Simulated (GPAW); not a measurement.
# zinc-blende (GaAs)₁₋ₓ(InAs)ₓ at x = 0.75: the As K absorption edge, part 2 of 3

Aim: the As K edge in zinc-blende (GaAs)₁₋ₓ(InAs)ₓ at x = 0.75, one member of a composition series.

GPAW 26.7.0; X-ray absorption from dipole matrix elements to empty bands, plane-wave PAW LDA.

So far. Step 3 (Ground state of the crystal): The mesh shows no gap, so the system is treated as a metal and the core electron is put at the Fermi level (neutral cell).

**5. Spectrum with XCH, As atom 6**

The holes are 8.4 Å apart. In GPAW the data set carries the hole's charge, so charge=0 means a charged cell and charge=-1 a neutral one. The excited electron is kept in the cell, where it fills the lowest empty states and screens the hole. After the field has converged, empty bands are computed with the density fixed and the dipole matrix elements are summed.

The absorber has 1 Ga at 2.48 Å and 3 In at 2.61 Å (distorted tetrahedral).

xas.py reads:

```python
import numpy as np
from ase import Atoms
from ase.parallel import parprint, paropen
from gpaw import GPAW, PW, FermiDirac, Mixer, MixerDif, setup_paths
from gpaw.test import gen
setup_paths.insert(0, '.')
gen('As', name='fch1s', xcname='LDA', corehole=(1, 0, 1), write_xml=True)
from gpaw.mpi import world
world.barrier()

atoms = Atoms('InAsInAsInAsInAsInAsInAsGaAsGaAs',
    cell=[[0, 5.95675, 5.95675],
     [5.95675, 0, 5.95675],
     [5.95675, 5.95675, 0]],
    scaled_positions=[[0.9998045, 0.9997853, 0.0007921],
     [0.1251687, 0.1251181, 0.1253615],
     [0.9990376, 0.0000887, 0.5008943],
     [0.1258221, 0.1240745, 0.6254034],
     [0.9984261, 0.5009549, 0.9998414],
     [0.1373365, 0.620742, 0.121038],
     [0.0012235, 0.499781, 0.5007151],
     [0.1398168, 0.6209956, 0.6203044],
     [0.5009655, 0.0015429, 0.0007943],
     [0.620671, 0.1416212, 0.1201704],
     [0.501909, 0.9998994, 0.4996512],
     [0.6200984, 0.1398486, 0.6211538],
     [0.497956, 0.5028953, 0.9999381],
     [0.6149947, 0.6182492, 0.1339924],
     [0.5007219, 0.5007306, 0.5003094],
     [0.6176572, 0.6167748, 0.6335371]],
    pbc=True)
atoms.calc = calc = GPAW(legacy_gpaw=True, mode=PW(400, force_complex_dtype=True), xc='LDA', setups={5: 'fch1s'},
    kpts={'size': (3, 3, 3), 'gamma': True}, occupations=FermiDirac(0.1),
    charge=-1, mixer=Mixer(0.1, 5, 50), maxiter=150,
    convergence={'density': 0.0001, 'eigenstates': 1e-6}, txt='scf.txt')
energy = atoms.get_potential_energy() + calc.get_reference_energy()
ef = calc.get_fermi_level()
out = dict(energy=energy, fermi=ef, forces=atoms.get_forces().tolist())
parprint(f'all-electron energy {energy:.4f} eV, Fermi level {ef:.4f} eV')
ev = np.array([[calc.get_eigenvalues(k, s) for k in range(len(calc.get_ibz_k_points()))] for s in range(calc.get_number_of_spins())])
out['homo'], out['lumo'], out['counts'] = ev[ev < ef].max(), ev[ev > ef].min(), sorted(set((ev < ef).sum((0, 2)).tolist()))
out['filled'] = (ev[:, 0] < ef).sum(1).tolist()

from ase.units import Ha
from gpaw.xas import dipole_matrix_elements
nb = int(calc.get_number_of_electrons() / 2) + 216
top, nb = nb, nb + 8 + nb // 12
nscf = calc.fixed_density(kpts={'size': (4, 4, 4), 'gamma': True}, nbands=nb,
    convergence={'bands': top, 'eigenstates': 5e-3}, maxiter=60, txt='nscf.txt')
cell = atoms.cell.array
ops = [cell.T @ U.T @ np.linalg.inv(cell.T) for U in nscf.wfs.kd.symmetry.op_scc]
E = np.arange(-6, 30, 0.1)
fwhm = np.interp(E, [4, 25], [2.14, 3.5])
Y, X, zero, highest = 0, 0, 1e9, 1e9
for spin in range(nscf.get_number_of_spins()):
    wfs = nscf.wfs
    mine = wfs.bd.get_slice()  # this rank's bands
    A = dipole_matrix_elements(wfs.setups[5])
    eps = np.zeros((wfs.kd.nibzkpts, nb))
    d = np.zeros((3, A.shape[1], wfs.kd.nibzkpts, nb), complex)
    for kpt in wfs.kpt_u:
        if kpt.s == spin and 5 in kpt.P_ani:
            eps[kpt.k, mine] = kpt.eps_n * Ha
            d[:, :, kpt.k, mine] = (kpt.weight * wfs.nspins / 2) ** 0.5 * np.inner(A, kpt.P_ani[5])
    world.sum(eps)
    world.sum(d)
    T = np.einsum('amkn,bmkn->abkn', d, d.conj()).real
    T = sum(np.einsum('ai,ijkn,bj->abkn', R, T, R) for R in ops) / len(ops)
    empty = eps > ef
    zero, highest = min(zero, eps[empty].min()), min(highest, eps[:, top - 1].min())
    lines = [(eps, T, empty)] if spin == 0 else lines + [(eps, T, empty)]
for eps, T, empty in lines:
    f = np.einsum('aakn->akn', T).reshape(3, -1)
    x = eps.ravel() - zero
    w = np.interp(x, E, fwhm) / 2.35482
    g = np.exp(-0.5 * ((E[:, None] - x) / w) ** 2) / (w * (2 * np.pi) ** 0.5)
    Y = Y + (f * empty.ravel()) @ g.T
    X = X + (f * ~empty.ravel()) @ g.T
out.update(E=E.round(2).tolist(), xas=Y.tolist(), xes=X.tolist(), zero=zero, valid=highest - zero, nk=len(eps), nb=nb)
for i in range(0, len(E), 10):
    parprint(f'{E[i]:7.2f}', *(f'{v:10.3e}' for v in Y[:, i]))
import json
with paropen('out.json', 'w') as f:
    json.dump(out, f)
```

Run with:

```
OMP_NUM_THREADS=1 mpirun -n 4 gpaw python xas.py
```

Numbers of over 12 decimals in the logs are rounded to 6 here.

The program printed:

```text
Input parameters:
  charge: -1
  convergence: {density: 0.0001,
                eigenstates: 1e-06}
  kpts: {gamma: True,
         size: (3, 3, 3)}
  maxiter: 150
  mixer: {backend: pulay,
          beta: 0.1,
          method: separate,
          nmaxold: 5,
          weight: 50}
  mode: {ecut: 400.0,
         force_complex_dtype: True,
         name: pw}
  occupations: {fixmagmom: False,
                name: fermi-dirac,
                width: 0.1}
  setups: {5: fch1s}

Initialize ...

[... PAW data sets ...]

Reference energy: -1544090.890593  # eV

Spin-paired calculation

[... convergence settings ...]
Symmetries present (total): 1
  [... symmetry matrices ...]

27 k-points: 3 x 3 x 3 Monkhorst-Pack grid
14 k-points in the irreducible part of the Brillouin zone
       k-points in crystal coordinates                weights
   0:     0.00000000    0.00000000    0.00000000          1/27
   1:     0.00000000    0.00000000    0.33333333          2/27
   2:     0.00000000    0.33333333   -0.33333333          2/27
   3:     0.00000000    0.33333333    0.00000000          2/27
   4:     0.00000000    0.33333333    0.33333333          2/27
   5:     0.33333333   -0.33333333   -0.33333333          2/27
   6:     0.33333333   -0.33333333    0.00000000          2/27
   7:     0.33333333   -0.33333333    0.33333333          2/27
   8:     0.33333333    0.00000000   -0.33333333          2/27
   9:     0.33333333    0.00000000    0.00000000          2/27
          ...
  13:     0.33333333    0.33333333    0.33333333          2/27

Wave functions: Plane wave expansion
  Cutoff energy: 400.000 eV
  Number of coefficients (min, max): 7668, 7727
  Pulay-stress correction: 0.000000 eV/Ang^3 (de/decut=0.000000)
  Using FFTW library
  Wavefunction extrapolation:
    Improved wavefunction reuse through dual PAW basis

Occupation numbers: Fermi-Dirac:
  width: 0.1000  # eV

Eigensolver
   Davidson(niter=2)

Densities:
  Coarse grid: 40*40*40 grid
  Fine grid: 80*80*80 grid
  Total Charge: 0.000000

Density mixing:
  Method: separate
  Backend: pulay
  Linear mixing parameter: 0.1
  old densities: 5
  Width of damping distribution: 1.1
  Damping of long wavelength oscillations: 50

[... Hamiltonian set-up ...]
Number of atoms: 16
Number of atomic orbitals: 94
Number of bands in calculation: 79
Number of valence electrons: 125
Bands to converge: occupied

... initialized

Initializing position-dependent things.

Density initialized from atomic densities
Creating initial wave functions:
  79 bands from LCAO basis set

                         In         In

                                In
                             As
                   In             Ga
                    As
                         Ga
                      As

             As            As
                  As
        In             In
                    As

           As

Atomic positions and initial magnetic moments

Positions:
   0 In     5.960189    5.960304   11.911057    ( 0.0000,  0.0000,  0.0000)
   1 As     1.492044    1.492346    1.490896    ( 0.0000,  0.0000,  0.0000)
   2 In     2.984230    8.934719    5.951546    ( 0.0000,  0.0000,  0.0000)
   3 As     4.464452    4.474862    1.488572    ( 0.0000,  0.0000,  0.0000)
   4 In     8.939868   11.903180    8.931438    ( 0.0000,  0.0000,  0.0000)
   5 As     4.418598    1.539072    4.515684    ( 0.0000,  0.0000,  0.0000)
   6 In     5.959705    2.989923    2.984359    ( 0.0000,  0.0000,  0.0000)
[...]
13 As     4.480915    4.461529    7.346126    ( 0.0000,  0.0000,  0.0000)
  14 Ga     5.962945    5.962893    5.965402    ( 0.0000,  0.0000,  0.0000)
  15 As     7.447795    7.453052    7.353203    ( 0.0000,  0.0000,  0.0000)

Unit cell:
           periodic     x           y           z      points  spacing
  1. axis:    yes    0.000000    5.956750    5.956750    40     0.1720
  2. axis:    yes    5.956750    0.000000    5.956750    40     0.1720
  3. axis:    yes    5.956750    5.956750    0.000000    40     0.1720

  Lengths:   8.424117   8.424117   8.424117
  Angles:   60.000000  60.000000  60.000000

Effective grid spacing dv^(1/3) = 0.1876

iter:   1   -88.165482
iter:   2   -86.002410   -1.84  -1.12
iter:   3   -83.638461   -1.41  -1.18
iter:   4   -83.605219   -2.55  -1.41
iter:   5   -83.441359   -2.37  -1.55
iter:   6   -83.401851   -3.18  -2.08
iter:   7   -83.393236c  -3.85  -2.39
iter:   8   -83.393271c  -4.52  -2.87
iter:   9   -83.392529c  -4.83  -2.92
iter:  10   -83.392499c  -5.72  -3.24
iter:  11   -83.392524c  -5.40  -3.36
iter:  12   -83.392469c  -6.21c -3.71
iter:  13   -83.392459c  -7.15c -3.93
iter:  14   -83.392442c  -6.86c -4.00c

Converged after 14 iterations.

Dipole moment: (-24.851445, -24.493497, -22.233588) |e|*Ang

Energy contributions relative to reference atoms: (reference = -1544090.890593)

Kinetic:       +220.500740
Potential:     -206.557072
External:        +0.000000
XC:             -99.062368
Entropy (-ST):   -0.056068
Local:           +1.754292
SIC:             +0.000000
--------------------------
Free energy:    -83.420476
Extrapolated:   -83.392442

Showing only first 2 kpts
 Kpt  Band  Eigenvalues  Occupancy
  0    60      4.43506    1.99992
  0    61      4.50730    1.99983
  0    62      4.52239    1.99981
  0    63      5.01457    1.97376

  1    60      4.18409    1.99999
  1    61      4.21204    1.99999
  1    62      5.13716    1.91331
[...]
Fermi level: 5.44659

No gap
No difference between direct/indirect transitions

Forces in eV/Ang:
  0 In    0.48134   -0.48831    0.34994
  1 As    0.01180    0.13491    0.01935
  2 In    0.05115   -0.06336   -0.10652
  3 As   -0.13154    0.01186    0.03182
  4 In   -0.34487   -0.52914   -0.47370
  5 As   -0.05559    0.04946    0.03824
  6 In    0.53422    0.34532   -0.47964
[...]
13 As    0.14077   -0.00926   -0.03862
 14 Ga   -0.07951    0.07028    0.07722
 15 As    0.02770   -0.15410   -0.05232
Scalar-relativistic atomic LDA calculation for As (Arsenic, Z=33)
Core hole in 1s state (1s occupation: 1.0)
600 radial gridpoints.
|------------------------------------------------|
|------------------------------------------------|
[... the atom generator's iteration count ...]

Energy contributions:
-------------------------
Kinetic:    +1848.221203
XC:           -71.222916
Potential:  -3597.180510
-------------------------
Total:      -1820.182222

state      eigenvalue         ekin         rmax
-----------------------------------------------
1s^1.0 :  -444.459913   558.285946        0.030
2s^2.0 :   -58.180552   111.436223        0.167
2p^6.0 :   -52.176827   110.075392        0.132
3s^2.0 :    -8.028461    26.279806        0.509
3p^6.0 :    -5.986494    24.168502        0.501
3d^10.0:    -2.371475    19.328099        0.450
4s^2.0 :    -0.979366     3.858684        1.503
4p^3.0 :    -0.574271     2.680492        1.743
-----------------------------------------------
(units: Bohr and Hartree)

Generating PAW setup
Kinetic energy of the core from tauc = 1852.031774
Cutoffs:
rc(s)=2.000
rc(p)=2.000
rc(d)=2.000
rc(vbar)=1.800
rc(comp)=2.000
rc(nct)=2.000

Kinetic energy of the core states: 1832.462358
Charge: 1.0
Core electrons: 27.0
Valence electrons: 5.0
Pseudo-core charge: 0.757500
Shape function alpha=2.500
Pseudo-electron charge 6.380557
state    eigenvalue         norm
--------------------------------
4s(2) :    -0.979366     1.263349
*s    :     0.020634
4p(3) :    -0.574271     1.032119
*p    :     0.425729
*d    :     0.000000
--------------------------------

Diagonalizing with gridspacing h=0.050

state   all-electron     PAW
-------------------------------
4s:      -0.979366    -0.979786
4p:      -0.574271    -0.574667
*d:                   -0.129500
*f:                   -0.019130
-------------------------------
all-electron energy -1544174.2830 eV, Fermi level 5.4466 eV
[...]
27.00  8.688e-08  8.689e-08  8.763e-08
  28.00  9.646e-08  9.636e-08  9.747e-08
  29.00  1.040e-07  1.040e-07  1.048e-07
```

Elapsed: 8.4 min, on 4 MPI ranks of Arm Neoverse V2, shared host; peak memory 0.96 GiB.

The As K spectrum, As atom 6, excited-electron core hole (neutral cell) (energy from the lowest empty level; intensity scaled to a mean of 1 over the first 20 eV):

| E (eV) | intensity |
| --- | --- |
| -2.0 | 0.02 |
| -1.5 | 0.07 |
| -1.0 | 0.20 |
| -0.5 | 0.43 |
| 0.0 | 0.74 |
| 0.5 | 1.04 |
| 1.0 | 1.24 |
| 1.5 | 1.33 |
| 2.0 | 1.37 |
| 2.5 | 1.43 |
| 3.0 | 1.50 |
| 3.5 | 1.52 |
| 4.0 | 1.47 |
| 4.5 | 1.40 |
| 5.0 | 1.37 |
| 5.5 | 1.37 |
| 6.0 | 1.34 |
| 6.5 | 1.29 |
| 7.0 | 1.20 |
| 7.5 | 1.10 |
| 8.0 | 0.96 |
| 8.5 | 0.82 |
| 9.0 | 0.71 |
| 9.5 | 0.66 |
| 10.0 | 0.67 |
| 10.5 | 0.71 |
| 11.0 | 0.76 |
| 11.5 | 0.80 |
| 12.0 | 0.83 |
| 12.5 | 0.83 |
| 13.0 | 0.83 |
| 13.5 | 0.82 |
| 14.0 | 0.82 |
| 14.5 | 0.82 |
| 15.0 | 0.82 |
| 15.5 | 0.82 |
| 16.0 | 0.80 |
| 16.5 | 0.78 |
| 17.0 | 0.76 |
| 17.5 | 0.75 |
| 18.0 | 0.77 |
| 18.5 | 0.81 |
| 19.0 | 0.85 |
| 19.5 | 0.89 |
| 20.0 | 0.92 |
| 20.5 | 0.93 |
| 21.0 | 0.94 |
| 21.5 | 0.95 |
| 22.0 | 0.96 |
| 22.5 | 0.96 |
| 23.0 | 0.94 |
| 23.5 | 0.91 |
| 24.0 | 0.87 |
| 24.5 | 0.81 |
| 25.0 | 0.77 |
| 25.5 | 0.74 |
| 26.0 | 0.73 |
| 26.5 | 0.74 |
| 27.0 | 0.77 |
| 27.5 | 0.82 |
| 28.0 | 0.86 |

Main maxima below 27 eV (height): 3.4 eV (1.52), 12.6 eV (0.83) and 22.2 eV (0.96). A K edge sees empty p states on the absorber.

The energy difference (zero at 11880 eV) isn't read as a photon energy: for so heavy an absorber the terms left out (the hole's spin, the functional's error) amount to tens of eV or more.

**6. Cell without a hole, the energy reference**

The absorbing element, whose data set is made anew, changes for the next run, so it gets a reference energy of its own.

scf.py reads:

```python
import numpy as np
from ase import Atoms
from ase.parallel import parprint, paropen
from gpaw import GPAW, PW, FermiDirac, Mixer, MixerDif, setup_paths
from gpaw.test import gen
setup_paths.insert(0, '.')
gen('Ga', name='nch1s', xcname='LDA', corehole=(1, 0, 0), write_xml=True)
from gpaw.mpi import world
world.barrier()

atoms = Atoms('InAsInAsInAsInAsInAsInAsGaAsGaAs',
    cell=[[0, 5.95675, 5.95675],
     [5.95675, 0, 5.95675],
     [5.95675, 5.95675, 0]],
    scaled_positions=[[0.9998045, 0.9997853, 0.0007921],
     [0.1251687, 0.1251181, 0.1253615],
     [0.9990376, 0.0000887, 0.5008943],
     [0.1258221, 0.1240745, 0.6254034],
     [0.9984261, 0.5009549, 0.9998414],
     [0.1373365, 0.620742, 0.121038],
     [0.0012235, 0.499781, 0.5007151],
     [0.1398168, 0.6209956, 0.6203044],
     [0.5009655, 0.0015429, 0.0007943],
     [0.620671, 0.1416212, 0.1201704],
     [0.501909, 0.9998994, 0.4996512],
     [0.6200984, 0.1398486, 0.6211538],
     [0.497956, 0.5028953, 0.9999381],
     [0.6149947, 0.6182492, 0.1339924],
     [0.5007219, 0.5007306, 0.5003094],
     [0.6176572, 0.6167748, 0.6335371]],
    pbc=True)
atoms.calc = calc = GPAW(legacy_gpaw=True, mode=PW(400, force_complex_dtype=True), xc='LDA', setups={12: 'nch1s'},
    kpts={'size': (3, 3, 3), 'gamma': True}, occupations=FermiDirac(0.1),
    charge=0, mixer=Mixer(0.1, 5, 50), maxiter=150,
    convergence={'density': 0.0001, 'eigenstates': 1e-6}, txt='scf.txt')
energy = atoms.get_potential_energy() + calc.get_reference_energy()
ef = calc.get_fermi_level()
out = dict(energy=energy, fermi=ef, forces=atoms.get_forces().tolist())
parprint(f'all-electron energy {energy:.4f} eV, Fermi level {ef:.4f} eV')
ev = np.array([[calc.get_eigenvalues(k, s) for k in range(len(calc.get_ibz_k_points()))] for s in range(calc.get_number_of_spins())])
out['homo'], out['lumo'], out['counts'] = ev[ev < ef].max(), ev[ev > ef].min(), sorted(set((ev < ef).sum((0, 2)).tolist()))
out['filled'] = (ev[:, 0] < ef).sum(1).tolist()
import json
with paropen('out.json', 'w') as f:
    json.dump(out, f)
```

Run with:

```
OMP_NUM_THREADS=1 mpirun -n 4 gpaw python scf.py
```

The program printed:

```text
Input parameters:
  convergence: {density: 0.0001,
                eigenstates: 1e-06}
  kpts: {gamma: True,
         size: (3, 3, 3)}
  maxiter: 150
  mixer: {backend: pulay,
          beta: 0.1,
          method: separate,
          nmaxold: 5,
          weight: 50}
  mode: {ecut: 400.0,
         force_complex_dtype: True,
         name: pw}
  occupations: {fixmagmom: False,
                name: fermi-dirac,
[...]
4s(2) :    -0.336865     1.140380
*s    :     0.663135
4p(1) :    -0.100461     1.012264
*p    :     0.899539
*d    :     0.000000
--------------------------------

Diagonalizing with gridspacing h=0.050

state   all-electron     PAW
-------------------------------
4s:      -0.336865    -0.337024
4p:      -0.100461    -0.100552
*d:                    0.030615
*f:                    0.065359
-------------------------------
all-electron energy -1556054.6598 eV, Fermi level 4.6655 eV
[key lines of the parts left out:]
Converged after 13 iterations.
Dipole moment: (-24.557180, -23.854522, -21.960515) |e|*Ang
Free energy:    -73.554862
Fermi level: 4.66551
```

Elapsed: 57 s, on 4 MPI ranks; peak memory 0.37 GiB.

Reference energy: -1556054.660 eV with the cores included.

(Part 2 of 3 ends here.)

[Banner, clock and machine lines of the logs are left out without a mark of their own.]

[Logs are printed without paths, hosts, clocks, repeated set-up lines and the standing remarks that a program may print on its own settings, such as how far it seeks lower states.]

[Hosts, paths, dates, database ids (printed as entryN), source tags and the programs' standing remarks are cut or masked in the printed files.]

[Lists of maxima count a maximum above −3 eV only where it reaches 4 % of the highest in the window and stands out from its surroundings by 2 % of it (1.5 % where it reaches 55 %); shoulders and weaker maxima are passed over, and of the rest the first, up to two pre-edge ones and the few strongest are named.]
